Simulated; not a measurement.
**Phonons of NbGaB in the AlB2 type**

Question: is the lattice of NbGaB in the AlB2 type stable, and if so, what are its coupling constant and resistivity?

Program: an electronic-structure code. Level of theory: DFT PBE, scalar-relativistic, plane waves, PAW; PAW set soft_1. Results are calculated unless marked as measured.

The structure was built from a prototype and need not be the compound's stable phase.

## 1. Set-up

It takes space group P-6m2 (No. 187, hexagonal). Conventional cell: a = 3.660 Å, b = 3.660 Å, c = 3.843 Å, α = 90.00°, β = 90.00°, γ = 120.00°. Nb has 6 Ga at 2.86 Å and 6 B at 2.86 Å nearest. Nearest to B lie 3 Ga at 2.11 Å and 6 Nb at 2.86 Å. Ga has 3 B at 2.11 Å and 6 Nb at 2.86 Å nearest. Farther neighbours are not listed.

Structure file:

```cif
data_structure
_symmetry_space_group_name_H-M 'P-6m2'
_symmetry_Int_Tables_number 187
_cell_length_a 3.6596
_cell_length_b 3.6596
_cell_length_c 3.8426
_cell_angle_alpha 90.000
_cell_angle_beta 90.000
_cell_angle_gamma 120.000
_cell_volume 44.57
loop_
_atom_site_label
_atom_site_type_symbol
_atom_site_symmetry_multiplicity
_atom_site_Wyckoff_symbol
_atom_site_fract_x
_atom_site_fract_y
_atom_site_fract_z
_atom_site_occupancy
Nb1 Nb 1 a 0.00000 0.00000 0.00000 1
B1 B 1 d 0.33333 0.66667 0.50000 1
Ga1 Ga 1 f 0.66667 0.33333 0.50000 1
```

## 2. Rough relaxation

Large forces or a large pressure at the start call for a first relaxation with loose thresholds.

Input file input.yaml:

```yaml
crystal:
  lattice:
    - [3.65962, 0.0, 0.0]
    - [-1.82981, 3.16932, 0.0]
    - [0.0, 0.0, 3.8426]
  atoms:
    - { symbol: Nb, position: [0.0, 0.0, 0.0] }
    - { symbol: B, position: [0.33333333, 0.66666667, 0.5] }
    - { symbol: Ga, position: [0.66666667, 0.33333333, 0.5] }
kpoints:
  mp_grid: { grid: [6, 6, 6] }
hamiltonian:
  xc: pbe
  pseudopotentials: { kind: paw, paw: { folder: soft_1 } }
scf:
  occupations: { method: gaussian, width: 0.1 }
output:
  forces: true
  stress: true
  eigenvalues: true
relax:
  adjacent_minimum: "off"
  f_tol: 0.05
  max_steps: 80
  cell: { stress_tol: 0.5 }
```

Started as:

```bash
$ dft run input.yaml --threads 4 --pin off --max-ram 12288MiB --backend cpu --events-out ev --progress --plain --runs-dir out
```

Numbers of over 12 decimals in the logs are rounded to 6 here.

The log of the run:

```text
The last accepted step is kept in <dir> (removed where the run ends without a failure and the disk answers)
Engine: dft, x86_64-unknown-linux-gnu
Pseudopotentials: kind: paw
Pseudopotential: Nb, paw, valence charge 13, recommended cutoff 420 eV (normal), soft_1/Nb.paw
Pseudopotential: B, paw, valence charge 3, recommended cutoff 420 eV (normal), soft_1/B.paw
Pseudopotential: Ga, paw, valence charge 13, recommended cutoff 420 eV (normal), soft_1/Ga.paw
Functional definition: PBE
  parameter kappa = 0.804
  parameter beta = 0.066725
  exchange = pbe_x(kappa = kappa, mu = beta*pi^2/3)
  correlation = pbe_c(beta = beta)
Crystal: 3 atoms, lattice volume = 44.568 Å³
Basis set: ecut = 420 eV, 877 PW (Γ), exchange–correlation on 50×50×54 points (8 copies of the dense FFT grid, shifted against one another)
Bands: 19, of which v1, the nominal top of the filled ones, is band 15 counted from 1 (14 counted from 0)
Symmetry: 12 space group operations
Space group: P-6m2 (ITA 187), of the structure as read, at distance tolerance 3.5e-5 Å
k-points: 28 of 216 (time reversal used)
Non-local potential: Nb, projectors of the file, l = 0: 3, l = 1: 2, l = 2: 2, l = 3: 1
Non-local potential: B, projectors of the file, l = 0: 2, l = 1: 2, l = 2: 1
Non-local potential: Ga, projectors of the file, l = 0: 2, l = 1: 2, l = 2: 3, l = 3: 1
PAW form: soft (Blöchl's): semilocal exchange-correlation on the pseudo side does not see the compensation charge
PAW one-centre angular grid: Nb, 590 points (default); XC on 64 Gauss nodes
PAW one-centre angular grid: B, 110 points (default); XC on 64 Gauss nodes
PAW one-centre angular grid: Ga, 590 points (default); XC on 64 Gauss nodes
Initial density: superposition of atomic densities (chi_scale 0.1, normalization cell, long waves kept (reshape's long-wave potential 0.00 eV rms))
Initial wavefunctions: pseudopotential atomic-orbital guess
Functional: x = pbe(κ = 0.804, μ = 0.219515), c = pbe(β = 0.066725)
SCF iter   1: F=—  HF=-8492.423226 eV  |F-HF|=—  |Δ(HF+E_count)|=         —  Δρ=9.16e-2  dr2=8.09e0  ethr=3.10e-3  ⟨swp⟩=5.2  Hψ=2270  notcnv=0
preconditioner: auto → none  [metal: Δε(μ)=0.020 eV  Ē_g=11.668 eV  σ=0.100 eV  W_gap=0.11  n_scr=8 (ndim 8)  ℏωp=25.5 eV  f_vac=0.000  D(μ)=3.86/eV (n_scr^D=52)  sad-step TF]
SCF iter   2: F=—  HF=-8491.563477 eV  |F-HF|=—  |Δ(HF+E_count)|=   8.60e-1  Δρ=6.58e-2  dr2=4.21e0  ethr=3.10e-3  ⟨swp⟩=2.1  Hψ=1147  notcnv=0  defer=11
SCF iter   3: F=—  HF=-8491.005190 eV  |F-HF|=—  |Δ(HF+E_count)|=   5.58e-1  Δρ=3.51e-2  dr2=3.76e-1  ethr=3.10e-3  ⟨swp⟩=3.0  Hψ=1132  notcnv=0  defer=11
SCF iter   4: F=—  HF=-8490.717091 eV  |F-HF|=—  |Δ(HF+E_count)|=   2.88e-1  Δρ=4.91e-3  dr2=5.77e-3  ethr=1.30e-3  ⟨swp⟩=2.2  Hψ=1166  notcnv=0  defer=9
SCF iter   5: F=—  HF=-8490.720640 eV  |F-HF|=—  |Δ(HF+E_count)|=   3.55e-3  Δρ=1.45e-3  dr2=1.13e-3  ethr=1.99e-5  ⟨swp⟩=2.0  Hψ=904  notcnv=0  defer=9
SCF iter   6: F=—  HF=-8490.720306 eV  |F-HF|=—  |Δ(HF+E_count)|=   3.34e-4  Δρ=3.22e-4  dr2=2.55e-5  ethr=3.90e-6  ⟨swp⟩=2.1  Hψ=699  notcnv=0  defer=9
SCF iter   7: F=—  HF=-8490.720336 eV  |F-HF|=—  |Δ(HF+E_count)|=   2.99e-5  Δρ=6.39e-5  dr2=8.15e-7  ethr=8.80e-8  ⟨swp⟩=2.1  Hψ=916  notcnv=0  defer=9
SCF iter   8: F=-8490.720336 eV  HF=-8490.720336 eV  |F-HF|=3.96e-9  |Δ(HF+E_count)|=   4.13e-7  Δρ=5.64e-6  dr2=1.16e-8  ethr=3.45e-10  ⟨swp⟩=6.4  Hψ=2502  notcnv=0
SCF 1 converged in 8 iterations: F = -8490.720336 eV  dr2 = 1.16e-8
  greatest PAW one-centre occupation: 0.998 electrons in one spin orbital (limit 2), on the Nb atom at site 0 (counted from 0), in its partial waves of l = 0
relax step   1: F+E_penalty+E_count = -8490.72033644 eV  Δ(F+E_penalty+E_count) = +0.000e0 eV  max|allowed force component| = 9.869e-17 eV/Å  Δτ_max = 0.0000 Å  P = -17.955 GPa  Ω = 44.568 Å³  (8 SCF iters, dr2 threshold 1.00e-7 eV, accepted)
Crystal: 3 atoms, lattice volume = 40.915 Å³
Basis set: ecut = 420 eV, 769 PW (Γ), exchange–correlation on 50×50×54 points (8 copies of the dense FFT grid, shifted against one another)
Initial density: handed on by an earlier stage of this run
Initial wavefunctions: those handed on with the density
iter 1 solved again at ethr=1.79e-4 eV; its pass at ethr=3.10e-3 eV (dr2=5.19e-2 eV) is discarded
SCF iter   1: F=—  HF=-8491.102574 eV  |F-HF|=—  |Δ(HF+E_count)|=         —  Δρ=7.90e-3  dr2=5.22e-2  ethr=1.79e-4  ⟨swp⟩=1.1  Hψ=3060  notcnv=0
preconditioner: auto → none  [metal: Δε(μ)=0.088 eV  Ē_g=12.033 eV  σ=0.100 eV  W_gap=0.45  n_scr=8 (ndim 8)  ℏωp=26.6 eV  f_vac=0.000  D(μ)=0.98/eV (n_scr^D=8)]
SCF iter   2: F=—  HF=-8491.092264 eV  |F-HF|=—  |Δ(HF+E_count)|=   1.03e-2  Δρ=2.81e-3  dr2=5.35e-3  ethr=1.79e-4  ⟨swp⟩=2.0  Hψ=708  notcnv=0
SCF iter   3: F=—  HF=-8491.091585 eV  |F-HF|=—  |Δ(HF+E_count)|=   6.79e-4  Δρ=1.15e-3  dr2=3.29e-4  ethr=1.84e-5  ⟨swp⟩=2.0  Hψ=822  notcnv=0
SCF iter   4: F=—  HF=-8491.091372 eV  |F-HF|=—  |Δ(HF+E_count)|=   2.13e-4  Δρ=4.61e-4  dr2=4.27e-5  ethr=1.13e-6  ⟨swp⟩=2.0  Hψ=815  notcnv=0
SCF iter   5: F=—  HF=-8491.091399 eV  |F-HF|=—  |Δ(HF+E_count)|=   2.75e-5  Δρ=8.56e-5  dr2=1.13e-6  ethr=1.47e-7  ⟨swp⟩=2.6  Hψ=851  notcnv=0
SCF iter   6: F=-8491.091400 eV  HF=-8491.091400 eV  |F-HF|=1.44e-8  |Δ(HF+E_count)|=   6.02e-7  Δρ=1.59e-5  dr2=3.46e-8  ethr=1.03e-9  ⟨swp⟩=6.6  Hψ=2558  notcnv=0
SCF 2 converged in 6 iterations: F = -8491.091400 eV  dr2 = 3.46e-8
relax step   2: F+E_penalty+E_count = -8491.09140005 eV  Δ(F+E_penalty+E_count) = -3.711e-1 eV  max|allowed force component| = 4.009e-17 eV/Å  Δτ_max = 0.0000 Å  P = -8.597 GPa  Ω = 40.915 Å³  energy of the carried Pulay correction = +1.390e-3 eV  (6 SCF iters, dr2 threshold 3.00e-7 eV, accepted)
Crystal: 3 atoms, lattice volume = 38.434 Å³
Basis set: ecut = 420 eV, 737 PW (Γ), exchange–correlation on 50×50×54 points (8 copies of the dense FFT grid, shifted against one another)
iter 1 solved again at ethr=4.57e-5 eV; its pass at ethr=3.10e-3 eV (dr2=1.33e-2 eV) is discarded
SCF iter   1: F=—  HF=-8491.214298 eV  |F-HF|=—  |Δ(HF+E_count)|=         —  Δρ=4.70e-3  dr2=1.34e-2  ethr=4.57e-5  ⟨swp⟩=1.4  Hψ=3893  notcnv=0
preconditioner: auto → none  [metal: Δε(μ)=0.092 eV  Ē_g=12.404 eV  σ=0.100 eV  W_gap=0.43  n_scr=8 (ndim 8)  ℏωp=27.4 eV  f_vac=0.000  D(μ)=0.88/eV (n_scr^D=8)]
SCF iter   2: F=—  HF=-8491.210952 eV  |F-HF|=—  |Δ(HF+E_count)|=   3.35e-3  Δρ=1.69e-3  dr2=1.05e-3  ethr=4.57e-5  ⟨swp⟩=2.0  Hψ=657  notcnv=0
SCF iter   3: F=—  HF=-8491.210920 eV  |F-HF|=—  |Δ(HF+E_count)|=   3.21e-5  Δρ=6.13e-4  dr2=8.00e-5  ethr=3.63e-6  ⟨swp⟩=2.1  Hψ=892  notcnv=0
SCF iter   4: F=—  HF=-8491.210926 eV  |F-HF|=—  |Δ(HF+E_count)|=   6.57e-6  Δρ=3.09e-4  dr2=1.77e-5  ethr=2.76e-7  ⟨swp⟩=2.3  Hψ=970  notcnv=0
SCF iter   5: F=—  HF=-8491.210928 eV  |F-HF|=—  |Δ(HF+E_count)|=   1.66e-6  Δρ=5.47e-5  dr2=4.04e-7  ethr=6.10e-8  ⟨swp⟩=2.5  Hψ=923  notcnv=0
SCF iter   6: F=-8491.210928 eV  HF=-8491.210928 eV  |F-HF|=4.70e-9  |Δ(HF+E_count)|=   3.06e-7  Δρ=1.00e-5  dr2=1.09e-8  ethr=1.03e-9  ⟨swp⟩=7.0  Hψ=2810  notcnv=0
SCF 3 converged in 6 iterations: F = -8491.210928 eV  dr2 = 1.09e-8
relax step   3: F+E_penalty+E_count = -8491.21092832 eV  Δ(F+E_penalty+E_count) = -1.195e-1 eV  max|allowed force component| = 5.204e-17 eV/Å  Δτ_max = 0.0000 Å  P = +0.599 GPa  Ω = 38.434 Å³  energy of the carried Pulay correction = +2.412e-3 eV  (6 SCF iters, dr2 threshold 3.00e-7 eV, accepted)
[...]
relax step   4: F+E_penalty+E_count = -8491.21444430 eV  Δ(F+E_penalty+E_count) = -3.516e-3 eV  max|allowed force component| = 1.480e-16 eV/Å  Δτ_max = 0.0000 Å  P = +0.022 GPa  Ω = 38.472 Å³  energy of the carried Pulay correction = +2.401e-3 eV  (6 SCF iters, dr2 threshold 3.00e-7 eV, accepted)
Basis set: ecut = 420 eV, 743 PW (Γ), exchange–correlation on 50×50×48 points (8 copies of the dense FFT grid, shifted against one another)
Initial wavefunctions: pseudopotential atomic-orbital guess (no wavefunctions were taken with the density)
iter 1 solved again at ethr=1.77e-8 eV; its pass at ethr=3.10e-3 eV (dr2=5.12e-6 eV) is discarded
SCF iter   1: F=—  HF=-8491.212753 eV  |F-HF|=—  |Δ(HF+E_count)|=         —  Δρ=2.27e-4  dr2=4.67e-6  ethr=1.77e-8  ⟨swp⟩=2.7  Hψ=3950  notcnv=0
preconditioner: auto → none  [metal: Δε(μ)=0.064 eV  Ē_g=12.420 eV  σ=0.100 eV  W_gap=0.34  n_scr=8 (ndim 8)  ℏωp=27.4 eV  f_vac=0.000  D(μ)=1.18/eV (n_scr^D=8)]
SCF iter   2: F=—  HF=-8491.212745 eV  |F-HF|=—  |Δ(HF+E_count)|=   7.78e-6  Δρ=1.59e-4  dr2=3.24e-6  ethr=1.61e-8  ⟨swp⟩=2.0  Hψ=673  notcnv=0
SCF iter   3: F=—  HF=-8491.212749 eV  |F-HF|=—  |Δ(HF+E_count)|=   3.86e-6  Δρ=4.32e-5  dr2=6.08e-7  ethr=1.12e-8  ⟨swp⟩=2.0  Hψ=819  notcnv=0
SCF iter   4: F=—  HF=-8491.212748 eV  |F-HF|=—  |Δ(HF+E_count)|=   1.05e-6  Δρ=6.24e-6  dr2=6.25e-9  ethr=2.10e-9  ⟨swp⟩=2.0  Hψ=828  notcnv=0
iter 5 did not close the SCF: its close was put off for the readings that it lacked (scf_convergence_deferred on its scf_iter line)
SCF iter   5: F=-8491.212748 eV  HF=-8491.212748 eV  |F-HF|=6.91e-11  |Δ(HF+E_count)|=   2.93e-9  Δρ=1.09e-6  dr2=1.65e-10  ethr=2.16e-11  ⟨swp⟩=2.8  Hψ=922  notcnv=0
SCF iter   6: F=-8491.212748 eV  HF=-8491.212748 eV  |F-HF|=1.82e-12  |Δ(HF+E_count)|=  9.64e-11  Δρ=1.69e-7  dr2=5.72e-12  ethr=1.00e-12  ⟨swp⟩=2.0  Hψ=1590  notcnv=0
SCF 5 converged in 6 iterations: F = -8491.212748 eV  dr2 = 5.72e-12
relax step   5: F+E_penalty+E_count = -8491.21274827 eV  Δ(F+E_penalty+E_count) = +1.696e-3 eV  max|allowed force component| = 9.792e-17 eV/Å  Δτ_max = 0.0000 Å  P = -0.008 GPa  Ω = 38.472 Å³  stress off target by 1.88e-1 GPa  SCF on the basis re-selected at this cell (its energy is not comparable with the rows above)  (6 SCF iters)
basis re-selected at this cell: Δ(F+E_penalty+E_count) = +1.696e-3 eV, ΔP = -0.030 GPa vs the last step (what re-selecting the basis moved, of the pressure what is left beyond the Pulay correction that the steps carried, after the strain that the cell walked since its last selection, with what the two solves' SCF thresholds leave and, on support functions, any second-order correction that the steps lacked; it is no measure of the basis error at this ecutwfc). The dense FFT grid was sized anew with the basis: this SCF ran on 25×25×24 points, the steps before it on 25×25×27, so part of this shift can come from that change (see relax.cell in the input reference). [rest of the remark cut]
SCF converged after 6 iterations
Free energy (F): -8491.212748 eV
Harris-Foulkes:  -8491.212748 eV  (|F-HF|=1.82e-12)
Internal energy: -8491.206864 eV  (E = F + TS)
E sigma→0 (E₀):  -8491.209806 eV
Entropy (-TS):   -0.005884 eV (-1.961 meV/atom)
Fermi energy:    16.305629 eV
--- Per-component energies (eV) ---
  E_band       = -42.290384
  E_kinetic    = 532.806487
  E_local      = -1871.330600  (includes V_loc(G=0)·N_el)
  E_nonlocal   = 11.003238
  E_hartree    = 1054.688690
  E_xc         = -262.504150
  E_vxc        = -296.316950  (∫ρ·V_xc dr)
  E_paw        = -5152.118439  (= ΣΔE_a)
  E_vpaw       = -527.829752  (= ΣTr[D̂ρ^β])
  E_aug_tail   = -0.000175  (compensation charges beyond the density's cutoff)
  E_ewald      = -2803.751914
  E_smearing   = -0.005884  (= −TS)
  E_closure    = 0.000000  (closes the sum)
  Σ components = -8491.212748   (vs F -8491.212748, Δ=0.00e0)
--- Forces (eV/Å), atoms counted from 1 ---
  atom   1  Nb     0.00000000    -0.00000000     0.00000000
  atom   2  B     -0.00000000    -0.00000000    -0.00000000
  atom   3  Ga     0.00000000     0.00000000    -0.00000000
  max |Σ_I F_I| component: 1.50e-16 eV/Å
--- Stress (GPa, compression-positive) ---
       -0.105690      -0.000000      -0.000000
       -0.000000      -0.105690      -0.000000
       -0.000000      -0.000000       0.187763
  P = ⅓ Tr σ = -0.0079 GPa (-0.079 kbar)
--- Band table (eV; the first three rows and the last of 28) ---
  k-point 0: bands = [... 11 lower, 12.7462, 13.3085, 14.9690, 16.8178, 16.8178, 18.0269, 18.7923, 18.7923]
  k-point 1: bands = [... 11 lower, 13.0588, 13.0588, 15.4587, 15.8536, 15.8536, 18.3137, 18.7286, 18.7286]
  k-point 2: bands = [... 11 lower, 13.9364, 13.9364, 14.8283, 14.8283, 16.7763, 17.2413, 17.2413, 19.0443]
  k-point 27: bands = [... 11 lower, 11.5005, 12.5395, 12.7257, 17.7365, 18.5779, 19.2254, 19.6729, 19.8214]
--- Relaxed structure (4 steps of the walk, 4 accepted, 1 SCFs on fresh bases) ---
  F+E_penalty+E_count = -8491.21274827 eV   max|allowed force component| = 9.792e-17 eV/Å   (the final SCF, on the basis selected at the relaxed cell)
  cell:  # Å, volume = 38.4721 Å³
    - [3.600149, 0, 8.415911495123145e-18]
    - [-1.800075, 3.117821, -4.2079557475615715e-18]
    - [8.836710190746602e-18, 0, 3.427478]
  atoms:
    - { symbol: Nb, position: [0, 0, 0] }
    - { symbol: B, position: [0.333333, 0.666667, 0.500000] }
    - { symbol: Ga, position: [0.666667, 0.333333, 0.500000] }
```

Wall time 5 s (4 threads of Intel Xeon Platinum 8488C (Sapphire Rapids), shared host); peak memory 0.43 GiB; 18 s of CPU time.

The steps of the relaxation:

| step | energy less that of the first step (eV) | largest force component (eV/Å) | pressure (GPa) | volume (Å³) |
| --- | --- | --- | --- | --- |
| 1 | 0.0000 | 0.0000 | -17.96 | 44.57 |
| 2 | -0.3711 | 0.0000 | -8.60 | 40.92 |
| 3 | -0.4906 | 0.0000 | 0.60 | 38.43 |
| 4 | -0.4941 | 0.0000 | 0.02 | 38.47 |
| 5* | -0.4924 | 0.0000 | -0.01 | 38.47 |

Relaxation steps marked * repeat the geometry before them on a plane-wave basis chosen anew for their cell, so energy and pressure can jump there.

The run keeps the 12 symmetry operations that it works with, so distortions that break them were not tested.

| conventional cell, symmetrised | before | after | change |
| --- | --- | --- | --- |
| a (Å) | 3.660 | 3.600 | -1.6 % |
| b (Å) | 3.660 | 3.600 | -1.6 % |
| c (Å) | 3.843 | 3.427 | -10.8 % |
| volume (Å³/atom) | 14.86 | 12.82 | -13.7 % |

The relaxed structure:

```cif
data_structure
_symmetry_space_group_name_H-M 'P 1'
_symmetry_Int_Tables_number 1
_cell_length_a 3.6001
_cell_length_b 3.6001
_cell_length_c 3.4275
_cell_angle_alpha 90.000
_cell_angle_beta 90.000
_cell_angle_gamma 120.000
_cell_volume 38.47
loop_
_atom_site_label
_atom_site_type_symbol
_atom_site_fract_x
_atom_site_fract_y
_atom_site_fract_z
_atom_site_occupancy
Nb1 Nb 0.00000 0.00000 0.00000 1
B2 B 0.33333 0.66667 0.50000 1
Ga3 Ga 0.66667 0.33333 0.50000 1
```

Numbers from this step:

```yaml
pressure: -0.007872 GPa
volume_per_atom: 12.82 Å³/atom
metallic_on_mesh: yes
gap_on_the_k_mesh: 0 eV
```

The largest force is now zero by symmetry and the largest stress component 0.19 GPa.

## 3. Relaxing cell and atoms

Lattice constant and positions set the bands and the force constants, so the cell is relaxed first.

input.yaml, the sections that differ from step 2:

```yaml
crystal:
  lattice:
    - [3.600149378, 0.0, 0.0]
    - [-1.800074689, 3.1178208188, 0.0]
    - [0.0, 0.0, 3.4274777613]
  atoms:
    - { symbol: Nb, position: [0.0, 0.0, 0.0] }
    - { symbol: B, position: [0.3333333333, 0.6666666667, 0.5] }
    - { symbol: Ga, position: [0.6666666667, 0.3333333333, 0.5] }
kpoints:
  mp_grid: { grid: [9, 9, 8] }
relax:
  adjacent_minimum: "off"
  f_tol: 0.005
  max_steps: 80
  cell: { stress_tol: 0.05 }
# hamiltonian, scf, output: as in step 2
```

The log of the run:

```text
[the first part of the log is left out]
  E_vxc        = -296.311558  (∫ρ·V_xc dr)
  E_paw        = -5152.082176  (= ΣΔE_a)
  E_vpaw       = -527.754005  (= ΣTr[D̂ρ^β])
  E_aug_tail   = -0.000176  (compensation charges beyond the density's cutoff)
  E_ewald      = -2803.253708
  E_smearing   = -0.005326  (= −TS)
  E_closure    = -0.000000  (closes the sum)
  Σ components = -8491.219836   (vs F -8491.219836, Δ=0.00e0)
[...]
--- Stress (GPa, compression-positive) ---
       -0.043202      -0.000000       0.000000
       -0.000000      -0.043202       0.000000
        0.000000       0.000000      -0.016069
  P = ⅓ Tr σ = -0.0342 GPa (-0.342 kbar)
--- Band table (eV; the first three rows and the last of 60) ---
[...]
--- Relaxed structure (3 steps of the walk, 3 accepted, 1 SCFs on fresh bases) ---
[...]
cell:  # Å, volume = 38.4932 Å³
    - [3.598656, -1.6584048502692824e-19, 0]
    - [-1.799328, 3.116527, 0]
    - [0, 0, 3.432198]
  atoms:
    - { symbol: Nb, position: [0, 0, 0.0] }
    - { symbol: B, position: [0.333333, 0.666667, 0.5] }
    - { symbol: Ga, position: [0.666667, 0.333333, 0.5] }
```

Elapsed: 6.2 s, on 4 threads; peak memory 0.47 GiB; 23 s of CPU time.

Step by step:

| step | energy less that of the first step (eV) | largest force component (eV/Å) | pressure (GPa) | volume (Å³) |
| --- | --- | --- | --- | --- |
| 1 | 0.0000 | 0.0000 | 0.03 | 38.47 |
| 2 | 0.0000 | 0.0000 | -0.17 | 38.52 |
| 3 | 0.0000 | 0.0000 | -0.03 | 38.49 |
| 4 | 0.0000 | 0.0000 | -0.03 | 38.49 |

The log counts 1 steps on a newly chosen plane-wave basis, not all of them marked here; energy and pressure can jump at such steps.

| conventional cell, symmetrised | before | after | change |
| --- | --- | --- | --- |
| a (Å) | 3.600 | 3.599 | -0.0 % |
| b (Å) | 3.600 | 3.599 | -0.0 % |
| c (Å) | 3.427 | 3.432 | +0.1 % |
| volume (Å³/atom) | 12.82 | 12.83 | +0.1 % |

Final coordinates:

```xyz
3
Lattice="3.5987 0.0000 0.0000 -1.7993 3.1165 0.0000 0.0000 0.0000 3.4322" Properties=species:S:1:pos:R:3 pbc="T T T"
Nb    0.0000    0.0000    0.0000
B     0.0000    2.0777    1.7161
Ga    1.7993    1.0388    1.7161
```

Numbers from this step:

| Property | Result |
| --- | --- |
| pressure | -0.03416 GPa |
| volume per atom | 12.83 Å³/atom |

The largest force is now zero by symmetry and the largest stress component 0.043 GPa.

## 4. Tight relaxation

No force is left; the cell is relaxed once more with another smearing and tight thresholds.

input.yaml, the sections that differ from step 3:

```yaml
crystal:
  lattice:
    - [3.5986556197, 0.0, 0.0]
    - [-1.7993278099, 3.1165271862, 0.0]
    - [0.0, 0.0, 3.4321984847]
  atoms:
    - { symbol: Nb, position: [0.0, 0.0, 0.0] }
    - { symbol: B, position: [0.3333333333, 0.6666666667, 0.5] }
    - { symbol: Ga, position: [0.6666666667, 0.3333333333, 0.5] }
scf:
  occupations: { method: methfessel_paxton, width: 0.2 }
relax:
  adjacent_minimum: "off"
  f_tol: 0.001
  max_steps: 60
  cell: { stress_tol: 0.01 }
# kpoints, hamiltonian, output: as in step 3
```

The log of the run:

```text
[the first part of the log is left out]
  E_vxc        = -296.325468  (∫ρ·V_xc dr)
  E_paw        = -5152.084524  (= ΣΔE_a)
  E_vpaw       = -527.757697  (= ΣTr[D̂ρ^β])
  E_aug_tail   = -0.000175  (compensation charges beyond the density's cutoff)
  E_ewald      = -2803.577127
  E_smearing   = 0.002703  (= −TS)
  E_closure    = 0.000000  (closes the sum)
  Σ components = -8491.216474   (vs F -8491.216474, Δ=0.00e0)
[...]
--- Stress (GPa, compression-positive) ---
        0.005039      -0.000000      -0.000000
       -0.000000       0.005039      -0.000000
       -0.000000      -0.000000      -0.002620
  P = ⅓ Tr σ = 0.0025 GPa (0.025 kbar)
--- Band table (eV; the first three rows and the last of 60) ---
[...]
--- Relaxed structure (3 steps of the walk, 3 accepted, 1 SCFs on fresh bases) ---
[...]
cell:  # Å, volume = 38.4798 Å³
    - [3.598239, 2.8864273063371647e-11, 0]
    - [-1.799120, 3.116167, 0]
    - [0, 0, 3.431805]
  atoms:
    - { symbol: Nb, position: [0, 0, 0] }
    - { symbol: B, position: [0.333333, 0.666667, 0.500000] }
    - { symbol: Ga, position: [0.666667, 0.333333, 0.500000] }
```

Elapsed: 5.4 s, on 4 threads; peak memory 0.48 GiB.

Little changed from the start: no atom moved by 0.005 Å and no cell edge by 0.1 %.

Numbers from this step:

```
pressure : 0.002486 GPa
```

The largest force is now zero by symmetry and the largest stress component 0.0050 GPa, small enough for phonons.

[end of part 1 of 3]

[Logs are printed without paths, hosts, clocks, repeated set-up lines and the standing remarks that a program may print on its own settings, such as how far it seeks lower states.]

[Hosts, paths, dates, database ids (printed as entryN), source tags and the programs' standing remarks are cut or masked in the printed files.]
